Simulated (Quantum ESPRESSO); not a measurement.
# Carriers in Ba2SeO (invented, CuAu-ordered zincblende type), part 4 of 8

How do electrons and holes move in Ba2SeO (invented, CuAu-ordered zincblende type)? Find the band edges, their curvature and the transport coefficients against doping.

Quantum ESPRESSO 7.5; DFT PBE, scalar-relativistic, plane waves, GBRV ultrasoft pseudopotentials.

So far, gap on the ground-state mesh (eV): step 2 (a first look on a coarse mesh) 1.45; step 3 (relaxation) 1.83. The relaxed cell has a = 4.685, c = 6.542 Å (conventional setting).

## (5) Band mesh and path

A mesh of 12×12×10 points at fixed density shows where the extrema lie and feeds the interpolation.

nscf.in reads:

```
&CONTROL
  verbosity = 'high'
  calculation = 'nscf'
  prefix      = 'x'
  outdir      = './tmp'
  pseudo_dir  = './pseudo'
/
&SYSTEM
  nbnd = 26
  ibrav       = 0
  nat         = 4
  ntyp        = 3
  ecutwfc     = 45.0
  ecutrho     = 270.0
  occupations = 'fixed'
/
&ELECTRONS
  diago_full_acc = .true.
  diago_thr_init = 1.0d-9
  conv_thr         = 1.0d-12
  mixing_beta      = 0.7
  electron_maxstep = 100
/
ATOMIC_SPECIES
 O      15.9990  O.upf
 Se     78.9710  Se.upf
 Ba    137.3270  Ba.upf
CELL_PARAMETERS angstrom
     4.685353978    0.000000000    0.000000000
     0.000000000    4.685353978    0.000000000
     0.000000000    0.000000000    6.542255405
ATOMIC_POSITIONS crystal
 O      0.000000000   0.000000000   0.000000000
 Se     0.500000000   0.500000000   0.500000000
 Ba     0.000000000   0.500000000   0.188431435
 Ba     0.500000000   0.000000000   0.811568565
K_POINTS automatic
 12 12 10 0 0 0
```

Command:

```console
OMP_NUM_THREADS=1 mpirun -n 4 pw.x -nk 4 -in nscf.in > nscf.out
```

Output:

```text
[banner, memory and clock lines left out]
Program PWSCF v.7.5

     Atomic positions and unit cell read from directory:
     ./tmp/x.save/

     Message from routine setup:
     using ibrav=0 with symmetry is DISCOURAGED, use correct ibrav instead

     G-vector sticks info

     bravais-lattice index     =            0
     lattice parameter (alat)  =       8.8540  a.u.
     unit-cell volume          =     969.1900 (a.u.)^3
     number of atoms/cell      =            4
     number of atomic types    =            3
     number of electrons       =        32.00
     number of Kohn-Sham states=           26
     kinetic-energy cutoff     =      45.0000  Ry
     charge density cutoff     =     270.0000  Ry
     Exchange-correlation= SLA  PW   PBE  PBE
                           (   1   4   3   4   0   0   0)

     celldm(1)=   8.854036  celldm(2)=   0.000000  celldm(3)=   0.000000
     celldm(4)=   0.000000  celldm(5)=   0.000000  celldm(6)=   0.000000

     crystal axes: (cart. coord. in units of alat)
               a(1) = (   1.000000   0.000000   0.000000 )
               a(2) = (   0.000000   1.000000   0.000000 )
               a(3) = (   0.000000   0.000000   1.396320 )

     reciprocal axes: (cart. coord. in units 2 pi/alat)
               b(1) = (  1.000000  0.000000  0.000000 )
               b(2) = (  0.000000  1.000000  0.000000 )
               b(3) = (  0.000000  0.000000  0.716168 )

     PseudoPot. # 1 for O  read from file:
     ./pseudo/O.upf
     Pseudo is Ultrasoft + core correction, Zval =  6.0
     Using radial grid of  737 points,  5 beta functions with:
                l(1) =   0
                l(2) =   0
                l(3) =   1
                l(4) =   1
                l(5) =   2
     Q(r) pseudized with  8 coefficients,  rinner =    0.900   0.900   0.900
                                                       0.900   0.900

     PseudoPot. # 2 for Se read from file:
     ./pseudo/Se.upf
     Pseudo is Ultrasoft + core correction, Zval =  6.0
     Using radial grid of  877 points,  6 beta functions with:
                l(1) =   0
                l(2) =   0
                l(3) =   1
                l(4) =   1
                l(5) =   2
                l(6) =   2
     Q(r) pseudized with  8 coefficients,  rinner =    1.300   1.300   1.300
                                                       1.300   1.300

     PseudoPot. # 3 for Ba read from file:
     ./pseudo/Ba.upf
     Pseudo is Ultrasoft + core correction, Zval = 10.0
     Using radial grid of  907 points,  7 beta functions with:
                l(1) =   0
                l(2) =   0
                l(3) =   1
                l(4) =   1
                l(5) =   2
                l(6) =   2
                l(7) =   3
     Q(r) pseudized with  6 coefficients,  rinner =    1.700   1.700   1.700
                                                       1.700   1.700   1.700
                                                       1.700

     atomic species   valence    mass     pseudopotential
     O                 6.00    15.99900     O ( 1.00)
     Se                6.00    78.97100     Se( 1.00)
     Ba               10.00   137.32700     Ba( 1.00)

      8 Sym. Ops. (no inversion) found

   Cartesian axes

     site n.     atom                  positions (alat units)
         1        O      tau(   1) = (   0.0000000   0.0000000   0.0000000  )
         2        Se     tau(   2) = (   0.5000000   0.5000000   0.6981602  )
         3        Ba     tau(   3) = (   0.0000000   0.5000000   0.2631107  )
         4        Ba     tau(   4) = (   0.5000000   0.0000000   1.1332098  )

   Crystallographic axes

     site n.     atom                  positions (cryst. coord.)
         1        O      tau(   1) = (  0.0000000  0.0000000  0.0000000  )
         2        Se     tau(   2) = (  0.5000000  0.5000000  0.5000000  )
         3        Ba     tau(   3) = (  0.0000000  0.5000000  0.1884314  )
         4        Ba     tau(   4) = (  0.5000000  0.0000000  0.8115686  )

     number of k points=   168
                       cart. coord. in units 2pi/alat
        k(    1) = (   0.0000000   0.0000000   0.0000000), wk =   0.0013889
        k(    2) = (   0.0000000   0.0000000   0.0716168), wk =   0.0027778
        k(    3) = (   0.0000000   0.0000000   0.1432336), wk =   0.0027778
        k(    4) = (   0.0000000   0.0000000   0.2148504), wk =   0.0027778
        k(    5) = (   0.0000000   0.0000000   0.2864672), wk =   0.0027778
        k(    6) = (   0.0000000   0.0000000  -0.3580840), wk =   0.0013889
        [...]

                       cryst. coord.
        k(    1) = (   0.0000000   0.0000000   0.0000000), wk =   0.0013889
        k(    2) = (   0.0000000   0.0000000   0.1000000), wk =   0.0027778
        k(    3) = (   0.0000000   0.0000000   0.2000000), wk =   0.0027778
        k(    4) = (   0.0000000   0.0000000   0.3000000), wk =   0.0027778
        k(    5) = (   0.0000000   0.0000000   0.4000000), wk =   0.0027778
        k(    6) = (   0.0000000   0.0000000  -0.5000000), wk =   0.0013889
        [...]

     Dense  grid:    72509 G-vectors     FFT dimensions: (  48,  48,  72)

     Smooth grid:    39545 G-vectors     FFT dimensions: (  40,  40,  54)

     Dynamical RAM for                 wfc:       1.96 MB

     Dynamical RAM for     wfc (w. buffer):       1.96 MB

     Dynamical RAM for           str. fact:       3.32 MB

     Dynamical RAM for           local pot:       0.00 MB

     Dynamical RAM for          nlocal pot:       6.11 MB

     Dynamical RAM for                qrad:       7.39 MB

     Dynamical RAM for          rho,v,vnew:       7.12 MB

     Dynamical RAM for           G-vectors:       4.45 MB

     Dynamical RAM for          h,s,v(r/c):       0.12 MB

     Dynamical RAM for          <psi|beta>:       0.03 MB

     Dynamical RAM for                 psi:       3.92 MB

     Dynamical RAM for                hpsi:       3.92 MB

     Dynamical RAM for                spsi:       3.92 MB

     Dynamical RAM for      wfcinit/wfcrot:       3.94 MB

     Dynamical RAM for           addusdens:      98.74 MB

     The potential is recalculated from file :
     ./tmp/x.save/charge-density

     negative rho (up, down):  1.703E-01 0.000E+00
     Starting wfcs are   34 randomized atomic wfcs

     Band Structure Calculation
     Davidson diagonalization with overlap

     Computing kpt #:     1  of    42 on this pool

     Computing kpt #:     2  of    42 on this pool

     Computing kpt #:     3  of    42 on this pool

     Computing kpt #:     4  of    42 on this pool

     Computing kpt #:     5  of    42 on this pool

     Computing kpt #:     6  of    42 on this pool

     Computing kpt #:     7  of    42 on this pool

     Computing kpt #:     8  of    42 on this pool

     Computing kpt #:     9  of    42 on this pool

     Computing kpt #:    10  of    42 on this pool

     Computing kpt #:    11  of    42 on this pool

     Computing kpt #:    12  of    42 on this pool

     Computing kpt #:    13  of    42 on this pool

     Computing kpt #:    14  of    42 on this pool

     Computing kpt #:    15  of    42 on this pool

     Computing kpt #:    16  of    42 on this pool

[...]
Computing kpt #:    35  of    42 on this pool

     Computing kpt #:    36  of    42 on this pool

     Computing kpt #:    37  of    42 on this pool

     Computing kpt #:    38  of    42 on this pool

     Computing kpt #:    39  of    42 on this pool

     Computing kpt #:    40  of    42 on this pool

     Computing kpt #:    41  of    42 on this pool

     Computing kpt #:    42  of    42 on this pool

     ethr =  1.00E-09,  avg # of iterations = 49.9

     End of band structure calculation

          k = 0.0000 0.0000 0.0000 (  4911 PWs)   bands (ev):

   -21.5909 -21.4895 -10.5320  -7.2593  -6.9924  -6.9924  -6.6958  -6.5733
    -6.5733  -5.2940   3.2326   3.5806   3.6497   3.6497   4.5209   4.5209
     6.3527   7.7763   8.6665   9.6271  10.1822  10.1822  10.8058  11.4114
    11.4906  12.0159

          k = 0.0000 0.0000 0.0716 (  4923 PWs)   bands (ev):

   -21.5903 -21.4901 -10.5313  -7.2695  -6.9908  -6.9908  -6.6916  -6.5752
    -6.5752  -5.2848   3.2236   3.5399   3.6634   3.6634   4.4997   4.4997
     6.4596   7.7903   8.7233   9.6423  10.2221  10.2221  10.5704  11.4329
    11.4972  12.0322

          k = 0.0000 0.0000 0.1432 (  4970 PWs)   bands (ev):

   -21.5889 -21.4916 -10.5293  -7.2951  -6.9863  -6.9863  -6.6816  -6.5803
    -6.5803  -5.2609   3.1886   3.4554   3.7027   3.7027   4.4410   4.4410
     6.7448   7.8474   8.8556   9.6850  10.1452  10.3300  10.3300  11.2914
    11.4053  12.0855

          k = 0.0000 0.0000 0.2149 (  4966 PWs)   bands (ev):

   -21.5869 -21.4935 -10.5267  -7.3250  -6.9806  -6.9806  -6.6707  -6.5868
    -6.5868  -5.2316   3.1194   3.3930   3.7609   3.7609   4.3592   4.3592
     7.1271   7.9705   8.9505   9.7447   9.7564  10.4713  10.4713  10.9729
    11.1269  12.1638

     [... levels at further points cut ...]
          k =-0.5000-0.5000-0.3581 (  4960 PWs)   bands (ev):

   -21.5136 -21.5136 -10.9422  -7.5510  -7.2860  -6.8858  -6.8858  -6.5936
    -5.8386  -5.0881   3.5933   3.5933   3.9141   3.9141   4.1231   4.4455
     7.6385   8.1593   8.1593   8.2301  10.3685  10.8258  10.8258  11.3332
    12.3135  12.8959

     highest occupied, lowest unoccupied level (ev):     4.5209    6.3527

     XML data file, pseudopotentials, collected wavefunctions
```

It took 96 s on 4 MPI ranks of Arm Neoverse V1, shared host; peak memory 0.17 GiB.

Numbers from this step:

```
gap on the band mesh : 1.832 eV
```

[end of part 4 of 8]

[Launcher and loader lines and one remark on files are left out of these logs.]

[Logs are printed without paths, hosts, clocks, repeated set-up lines and the standing remarks that a program may print on its own settings, such as how far it seeks lower states.]

[Hosts, paths, dates, database ids (printed as entryN), source tags and the programs' standing remarks are cut or masked in the printed files.]
